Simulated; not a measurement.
## MoTe2/MoTe2/MoTe2 (multilayer of trigonal-prismatic sheets): the gap up the ladder of methods

Aim: the gap of MoTe2/MoTe2/MoTe2 (multilayer of trigonal-prismatic sheets) at several levels of theory on one structure, with the time that each takes.

Main program and level: unnamed code; density functionals, hybrids and G0W0, plane waves, PAW.

This is a report of a sequence of runs, with most program output left out.

### Step 1. The starting structure

The cell holds 9 atoms: 3 Mo and 6 Te. Cell: a = 3.437 Å, b = 3.437 Å, c = 57.100 Å, α = 90.0°, β = 90.0°, γ = 120.0°. Regions: layer 1 (MoTe2), 3 atoms (1 Mo and 2 Te); layer 2 (MoTe2), 3 atoms (1 Mo and 2 Te); layer 3 (MoTe2), 3 atoms (1 Mo and 2 Te). Vacuum lies along c.

Structure file:

```cif
data_structure
_symmetry_space_group_name_H-M 'P 1'
_symmetry_Int_Tables_number 1
_cell_length_a 3.4375
_cell_length_b 3.4375
_cell_length_c 57.1000
_cell_angle_alpha 90.000
_cell_angle_beta 90.000
_cell_angle_gamma 120.000
_cell_volume 584.31
loop_
_atom_site_label
_atom_site_type_symbol
_atom_site_fract_x
_atom_site_fract_y
_atom_site_fract_z
_atom_site_occupancy
Mo1 Mo 0.33333 0.66667 0.38327 1
Te2 Te 0.66667 0.33333 0.41512 1
Te3 Te 0.66667 0.33333 0.35149 1
Mo4 Mo 0.66667 0.33333 0.50000 1
Te5 Te 0.33333 0.66667 0.53177 1
Te6 Te 0.33333 0.66667 0.46823 1
Mo7 Mo 0.33333 0.66667 0.61673 1
Te8 Te 0.66667 0.33333 0.64851 1
Te9 Te 0.66667 0.33333 0.58488 1
```

The structure was relaxed with PBEsol-D3(BJ). At the settings of the band run the largest force is still 0.12 eV/Å. The runs that relaxed it are not among those shown. Spin-orbit coupling is left out unless a step names it. The default PAW set here is soft_2. Its files were made with PBE. The Coulomb interaction is cut off across the vacuum.

### Step 2. PBEsol on the 6×6×1 mesh

The cheap functional maps the bands first; the places of the edges decide which points the dearer methods must see.

This step: DFT, PBEsol, plane waves, PAW.

input.yaml

```yaml
crystal:
  lattice:
    - [3.4374752561, 0.0, 0.0]
    - [-1.7187376281, 2.9769408967, 0.0]
    - [0.0, 0.0, 57.1]
  atoms:
    - { symbol: Mo, position: [0.3333333333, 0.6666666667, 0.3832689215] }
    - { symbol: Te, position: [0.6666666667, 0.3333333333, 0.4151172609] }
    - { symbol: Te, position: [0.6666666667, 0.3333333333, 0.3514869181] }
    - { symbol: Mo, position: [0.6666666667, 0.3333333333, 0.5] }
    - { symbol: Te, position: [0.3333333333, 0.6666666667, 0.5317733712] }
    - { symbol: Te, position: [0.3333333333, 0.6666666667, 0.4682266288] }
    - { symbol: Mo, position: [0.3333333333, 0.6666666667, 0.6167310785] }
    - { symbol: Te, position: [0.6666666667, 0.3333333333, 0.6485130819] }
    - { symbol: Te, position: [0.6666666667, 0.3333333333, 0.5848827391] }
  periodic: [true, true, false]
kpoints:
  mp_grid: { grid: [6, 6, 1] }
  band_path:
    path:
      - [0, 0, 0]
      - [0.5, 0, 0]
      - [0.3333333333333, 0.3333333333333, 0]
      - [0, 0, 0]
    npoints: 10
hamiltonian:
  xc: pbesol
scf:
  occupations: { method: fermi_dirac, width: 0.02 }
  n_extra_bands: 7
output:
  eigenvalues: true
  forces: true
  stress: true
  write_density: true
  write_potential: true
  elf: true
  volumetric_format: npy
```

Started as:

```sh
> dft run input.yaml --threads 3 --pin off --max-ram 92160MiB --backend cuda --events-out ev --progress --plain --runs-dir out --devices 1 --max-vram 13GiB
```

Elapsed: 8.1 s, on 1 × NVIDIA H100 80GB HBM3 (shared by 6 runs) with 3 threads of AMD EPYC 7R13 (Zen 3), shared host; peak memory 1.2 GiB; 9.9 s of CPU time.

Numbers from this step:

```yaml
filled_bands: 69
gap: 0.5305 eV
valence_top_at: k = (0.033, 0.033, 0.000)
conduction_bottom_at: k = (0.200, 0.200, 0.000)
least_direct_gap: 1.092 eV
cell_height: 57.10 Å
thickness_between_outer_atoms: 16.96 Å
ionisation_potential_top_face: 4.555 eV
electron_affinity_top_face: 4.024 eV
```

The gap is indirect, with the least direct gap 0.56 eV higher.

### Step 3. PBEsol+SOC on the 6×6×1 mesh

Spin-orbit coupling can split or shift the edges; a non-collinear run measures by how much.

This step: DFT, PBEsol with spin-orbit coupling, plane waves, PAW.

input.yaml, the sections that differ from step 2:

```yaml
kpoints:
  mp_grid: { grid: [6, 6, 1] }
  band_path:
    path:
      - [0.0, 0.0, 0.0]
      - [0.5, 0.0, 0.0]
      - [0.3333333333, 0.3333333333, 0.0]
      - [0.0333333333, 0.0333333333, 0.0]
      - [0.2, 0.2, 0.0]
    npoints: 1
scf:
  occupations: { method: fermi_dirac, width: 0.02 }
  n_extra_bands: 14
magnetization:
  noncollinear: true
  spin_orbit: true
output:
  eigenvalues: true
  forces: true
  stress: true
# crystal, hamiltonian: as in step 2
```

Run time: 13 s. Hardware: 1 × NVIDIA H100 80GB HBM3 (shared by 6 runs) with 3 threads; peak memory 1.4 GiB; 14 s of CPU time.

This step gave:

| Quantity | Value |
| --- | --- |
| gap | 0.5466 eV |
| valence top at | Γ |
| conduction bottom at | k = (0.200, 0.200, 0.000) |
| least direct gap | 1.017 eV |
| cell height | 57.10 Å |
| thickness between outer atoms | 16.96 Å |
| ionisation potential (top face) | 4.550 eV |
| electron affinity (top face) | 4.004 eV |

The gap stands +0.02 eV against PBEsol.

### Step 4. HSE06 on the 6×6×1 mesh

HSE06 mixes in a quarter of exact exchange at short range. Exchange couples all pairs of k points, which makes a full band path dear, so levels are read on the mesh and at chosen points.

This step: DFT, HSE06, plane waves, PAW.

Changes to input.yaml since step 3:

```diff
@@ -27,12 +27,7 @@
 hamiltonian:
-  xc: pbesol
+  xc: hse06
 scf:
-  occupations: { method: fermi_dirac, width: 0.02 }
-  n_extra_bands: 14
-magnetization:
-  noncollinear: true
-  spin_orbit: true
+  occupations: { method: fixed }
+  n_extra_bands: 7
 output:
   eigenvalues: true
-  forces: true
-  stress: true
```

The job ended after 97 s (1 × NVIDIA H100 80GB HBM3 (shared by 6 runs) with 3 threads; peak memory 2.6 GiB; 2.6 min of CPU time).

This step gave:

* gap: 0.9315 eV
* valence top at: Γ
* conduction bottom at: k = (0.200, 0.200, 0.000)
* least direct gap: 1.517 eV
* ionisation potential (top face): 4.804 eV
* electron affinity (top face): 3.872 eV

The gap stands +0.40 eV against PBEsol.

### Step 5. G0W0@PBEsol, 9×9×1 mesh, 777 empty bands, screening to 70 eV

G0W0 replaces the xc potential by the self-energy, built once from these orbitals. Only a window of levels is corrected, while the sums run over the empty bands that the input names.

This step: G0W0 on PBEsol, plane waves, PAW.

Changes to input.yaml since step 4:

```diff
@@ -17,17 +17,13 @@
 kpoints:
-  mp_grid: { grid: [6, 6, 1] }
-  band_path:
-    path:
-      - [0.0, 0.0, 0.0]
-      - [0.5, 0.0, 0.0]
-      - [0.3333333333, 0.3333333333, 0.0]
-      - [0.0333333333, 0.0333333333, 0.0]
-      - [0.2, 0.2, 0.0]
-    npoints: 1
+  mp_grid: { grid: [9, 9, 1] }
 hamiltonian:
-  xc: hse06
+  xc: pbesol
 scf:
   occupations: { method: fixed }
-  n_extra_bands: 7
-output:
-  eigenvalues: true
+  convergence: { dr2_threshold: 1.0e-10 }
+gw:
+  n_empty_bands: 777
+  ecut_chi: 70.0
+  qp_bands: [v3, c3]
+  qp_kpoints: band_edges
+  screening: { model: contour_deformation }
```

Elapsed: 4.6 min, on 1 × NVIDIA H100 80GB HBM3 (shared by 6 runs) with 3 threads; peak memory 4.9 GiB; 8.1 min of CPU time.

Numbers from this step:

```yaml
bands_summed: 846
plane_waves_in_the_screening_matrix: 803
g0w0_gap_on_the_mesh: 0.9444 eV
k_of_the_valence_top: 0, 0, 0
k_of_the_conduction_bottom: 0.2222, 0.2222, 0
starting_gap_on_the_mesh: 0.6415 eV
least_direct_g0w0_gap_on_the_computed_points: 1.317 eV
```

The gap on the mesh goes from 0.64 eV to 0.94 eV, a correction of +0.30 eV. Between the two edge states, bare exchange in place of the xc potential would open the gap by 3.98 eV, and correlation takes back 3.68 eV. The start differs from the 0.53 eV found before because this mesh misses an edge.

### Step 6. All levels together

Times are wall times on 1 × NVIDIA H100 80GB HBM3 (shared by 6 runs) with 3 threads of AMD EPYC 7R13 (Zen 3), shared host, good to a factor of about two. G0W0 rows are gaps on the mesh, lowered by the amount that the mesh misses the start's edges, a rough step that assumes the same correction there, and left as they are where G0W0 moved an edge. Each GW time includes its own self-consistent start, and the row with a band path holds that path's cost.

```tsv
level	mesh	empty bands, cutoff	gap (eV)	least direct gap (eV)	time
PBEsol	6×6×1	-	0.53	1.09	8.1 s
PBEsol+SOC	6×6×1	-	0.55	1.02	13 s
HSE06	6×6×1	-	0.93	1.52	97 s
G0W0@PBEsol	9×9×1	777, 70 eV	0.83	-	4.6 min
```

### Step 7. What came out

| Quantity | Value |
| --- | --- |
| PBEsol | 0.53 eV |
| PBEsol+SOC | 0.55 eV |
| HSE06 | 0.93 eV |
| G0W0@PBEsol | 0.83 eV (846 bands) |
| how G0W0 is read | gap on the mesh, lowered by the amount that the mesh misses the start's edges, a rough step that assumes the same correction there |
| known limits | not at the basis limit; coarse mesh for a sheet; no spin-orbit coupling |

The lowest rung within 0.25 eV of G0W0@PBEsol is HSE06 (0.93 eV). Of the functionals, HSE06 lies nearest G0W0@PBEsol (+0.10 eV), at 0.35 times its time. Spin-orbit coupling changes the PBEsol gap by +0.02 eV; only rows marked SOC hold it. Bands and cutoff are finite, so the gap is not at the basis limit. The miss can reach some tenths of an eV and take either sign; the mesh is an error of its own. The mesh in the plane is coarse for a sheet; gap and any exciton binding can still move on denser ones.

[Paths, hosts, dates, memory and timing lines, banners, echoed tables and standing remarks are left out of the program output.]

[Logs are printed without paths, hosts, clocks, repeated set-up lines and the standing remarks that a program may print on its own settings, such as how far it seeks lower states.]

[Runs of the session that timed out or met a known fault of the program may be left out.]

[Cells called generated may have been cut or substituted from an entry of the Crystallography Open Database or the Materials Project.]

[Hosts, paths, dates, database ids (printed as entryN), source tags and the programs' standing remarks are cut or masked in the printed files.]
